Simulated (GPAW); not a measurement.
# Work function of 1T-FeI2 monolayer at several levels, part 2 of 2

How far do functional and basis move the work function of 1T-FeI2 monolayer?

GPAW 26.7.0; GPAW, PAW setups; layer in a repeated cell with vacuum, relaxation of atoms and in-plane cell (the session's first sound run).

So far, upper work function (eV): step 3 (the slab's potential, PBE, GPAW) 4.94; step 5 (OptPBE vdW: xc = "optPBE-vdW", GPAW, PAW setups, GPAW) 5.23; step 6 (self-consistent run: xc = "vdW-DF2", GPAW, PAW setups, GPAW) 5.49; step 7 (self-consistent run: xc = "revPBE") 4.84; step 8 (self-consistent run: xc = "LDA") 5.20.

## (9) Real-space grid: mode = "fd"

Level of this step: GPAW, PAW setups; slab in vacuum (GPAW).

A real-space grid is a second complete basis, so it checks the plane-wave result.

Input file run.py:

```python
import json
import numpy as np
from ase import Atoms
from gpaw import GPAW

slab = Atoms(
    ['I', 'Fe', 'I'],
    positions=[
        [2.01620, 1.16406, 7.00000],
        [-0.00000, -0.00000, 8.61378],
        [-0.00000, 2.32810, 10.22756]],
    cell=[[4.03239, 0.0, 0.0], [-2.0162, 3.49215, 0.0], [0.0, 0.0, 17.2276]],
    pbc=[True, True, False],
    magmoms=[0.0, 4.0, 0.0])

slab.calc = GPAW(mode='fd', h=0.18, xc='PBE', kpts={'size': (9, 9, 1), 'gamma': True},
                 occupations={'name': 'fermi-dirac', 'width': 0.05}, nbands='160%',
                 convergence={'density': 1e-05}, maxiter=200,
                 poissonsolver={'dipolelayer': 'xy'},
                 symmetry={'tolerance': 1e-3}, txt='slab.txt')
result = {}
energy = slab.get_potential_energy()
fermi = slab.calc.get_fermi_level()
v = slab.calc.get_electrostatic_potential().mean((0, 1)) - fermi
n = slab.calc.get_pseudo_density().mean((0, 1))
L = slab.cell[2, 2]
z = np.arange(len(v)) * L / len(v)
low, high = slab.positions[:, 2].min(), slab.positions[:, 2].max()
below, above = np.interp([low - 4.8, high + 4.8], z, v)
slopes = [np.interp(x, z, np.gradient(v, z)) for x in (low - 4.8, high + 4.8)]
eps = np.array([[slab.calc.get_eigenvalues(k, s) for k in range(len(slab.calc.get_ibz_k_points()))]
                for s in range(slab.calc.get_number_of_spins())]) - fermi
top, bottom = eps[eps < 0].max(), eps[eps > 0].min()
dipole = slab.get_dipole_moment()[2]
print(f'energy {energy:.4f} eV, Fermi level {fermi:.4f} eV, dipole {dipole:.5f} e A')
print(f'potential 4.8 A off the faces, from the Fermi level: lower {below:.4f} eV, upper {above:.4f} eV')
print(f'slope of the potential there: lower {slopes[0]:.5f}, upper {slopes[1]:.5f} eV/A')
print(f'nearest levels on the mesh: {top:.4f} and {bottom:.4f} eV')
print('magnetic moment', round(slab.get_magnetic_moment(), 3))
result.update(energy=energy, fermi=fermi, dipole=dipole, below=below, above=above, slopes=slopes, edges=[top, bottom],
              z=z.tolist(), v=v.tolist(), n=n.tolist(), positions=slab.positions.tolist(),
              forces=slab.get_forces(apply_constraint=False).tolist(), moments=slab.get_magnetic_moments().tolist())
json.dump(result, open('result.json', 'w'))
```

Run with:

```console
> OMP_NUM_THREADS=1 OPENBLAS_NUM_THREADS=1 python run.py
```

Output:

```text
energy -12.3742 eV, Fermi level -4.9430 eV, dipole -0.00050 e A
potential 4.8 A off the faces, from the Fermi level: lower 4.9398 eV, upper 4.9461 eV
slope of the potential there: lower -0.00013, upper 0.00013 eV/A
nearest levels on the mesh: -0.0288 and 0.0091 eV
magnetic moment 4.0
```

Run time: 2.4 min. Hardware: 1 thread of INTEL XEON PLATINUM 8581C at 2.10GHz (Emerald Rapids), shared host; peak memory 0.61 GiB.

Numbers from this step:

| Item | Value |
| --- | --- |
| dipole along the normal | -4.98e-4 e·Å |
| levels nearest the Fermi level on the mesh | -0.02878, 0.009104 eV from the Fermi level |
| upper work function | 4.946 eV |
| lower work function | 4.940 eV |
| site moments | 0.1313, 3.315, 0.1313 μB |
| sum of the site moments | 3.577 μB |

Table of electrostatic potential energy of an electron (without an applied field's), less the Fermi level, planar mean by z:

```tsv
z (Å)	electrostatic potential energy of an electron (without an applied field's), less the Fermi level, planar mean (eV)
0.0	4.94
0.5	4.94
1.0	4.94
1.5	4.94
2.0	4.94
2.5	4.94
3.0	4.94
3.5	4.94
4.0	4.93
4.5	4.90
5.0	4.78
5.5	4.26
6.0	2.03
6.5	-6.00
7.0	-15.8
7.5	-7.28
8.0	-2.82
8.5	-7.38
9.0	-4.57
9.5	-3.69
10.0	-13.3
10.5	-11.8
11.0	-0.575
11.5	3.62
12.0	4.64
12.5	4.88
13.0	4.93
13.5	4.94
14.0	4.95
14.5	4.95
15.0	4.95
15.5	4.95
16.0	4.95
16.5	4.95
17.0	4.95
```

The upper face's work function is 4.946 eV, against 4.942 eV in the first plane-wave PBE run at this geometry.

## (10) Atomic orbitals: mode = "lcao"

Atom-centred orbitals end a few angstrom from the surface, which tests how much the density's tail matters.

run.py, as its differences from that of step 9:

```diff
@@ -15,4 +15,4 @@
 
-slab.calc = GPAW(mode='fd', h=0.18, xc='PBE', kpts={'size': (9, 9, 1), 'gamma': True},
-                 occupations={'name': 'fermi-dirac', 'width': 0.05}, nbands='160%',
+slab.calc = GPAW(mode='lcao', basis='dzp', h=0.18, xc='PBE', kpts={'size': (9, 9, 1), 'gamma': True},
+                 occupations={'name': 'fermi-dirac', 'width': 0.05}, nbands='120%',
                  convergence={'density': 1e-05}, maxiter=200,
```

Output:

```text
energy -10.6332 eV, Fermi level -4.8759 eV, dipole -0.00050 e A
potential 4.8 A off the faces, from the Fermi level: lower 4.8728 eV, upper 4.8790 eV
slope of the potential there: lower 0.00000, upper 0.00000 eV/A
nearest levels on the mesh: -0.0038 and 0.0211 eV
magnetic moment 4.0
```

It took 39 s on 1 thread; peak memory 0.29 GiB.

This step gave:

```yaml
dipole_along_the_normal: -4.97e-4 e·Å
levels_nearest_the_fermi_level_on_the_mesh: -0.003797, 0.02112 eV from the Fermi level
upper_work_function: 4.879 eV
lower_work_function: 4.873 eV
site_moments: 0.1225, 3.302, 0.1225 μB
sum_of_the_site_moments: 3.547 μB
```

The upper face's work function is 4.879 eV, against 4.942 eV in the first plane-wave PBE run at this geometry.

## (11) All levels side by side

Times are for 1 thread of INTEL XEON PLATINUM 8581C at 2.10GHz (Emerald Rapids), shared host. The runs compared:

```tsv
no.	run	upper work function (eV)	lower work function (eV)	time	memory (GiB)
1	pw	4.942	4.936	28 s	0.25
2	RPBE	4.844	4.837	26 s	0.25
3	optPBE vdW	5.226	5.220	40 s	0.43
4	vdW DF2	5.494	5.488	39 s	0.43
5	revPBE	4.844	4.838	26 s	0.25
6	LDA	5.195	5.189	29 s	0.24
7	fd	4.946	4.940	2.4 min	0.61
8	lcao	4.879	4.873	39 s	0.29
```

## (12) Side by side

Results and costs are gathered.

This step: comparison of work functions, dipole and cost (GPAW 26.7.0).

Ladder, by row:

```tsv
step	code	work function, upper (eV)	work function, lower (eV)	dipole (e Å)	wall time (s)	peak memory (GiB)	threads
pw	GPAW	4.942	4.936	-4.32e-4	28.07	0.25	1
RPBE	GPAW	4.844	4.837	-4.31e-4	25.66	0.25	1
optPBE-vdW	GPAW	5.226	5.22	-4.31e-4	40.13	0.43	1
vdW-DF2	GPAW	5.494	5.488	-4.31e-4	38.51	0.43	1
revPBE	GPAW	4.844	4.838	-4.31e-4	26.12	0.25	1
LDA	GPAW	5.195	5.189	-4.34e-4	28.92	0.24	1
fd	GPAW	4.946	4.94	-4.98e-4	145.1	0.61	1
lcao	GPAW	4.879	4.873	-4.97e-4	38.6	0.29	1
```

## (13) Results

| Item | Value |
| --- | --- |
| work function, upper and lower face | 4.942 and 4.936 eV |
| dipole along the normal | -4.3e-4 e Å |

What this shows: With plane waves and PBE the work function is 4.94 eV on the upper face and 4.94 eV on the lower. Over the sound runs of the table the upper face's work function spans 4.844 (RPBE) to 5.494 eV (vdW-DF2). The starting lattice was a guess from atomic radii; the relaxation moved it by 9 %. The small printed dipole stands for a step of 5.5 meV from the lower to the upper face, and the probes find 6.3 meV; values this small are near the numerical noise of both. One magnetic start was tried; another order may lie lower. The layer's cell and atoms come from the relaxation; spin-orbit coupling and temperature are left out.

[Logs are printed without paths, hosts, clocks, repeated set-up lines and the standing remarks that a program may print on its own settings, such as how far it seeks lower states.]

[Hosts, paths, dates, database ids (printed as entryN), source tags and the programs' standing remarks are cut or masked in the printed files.]
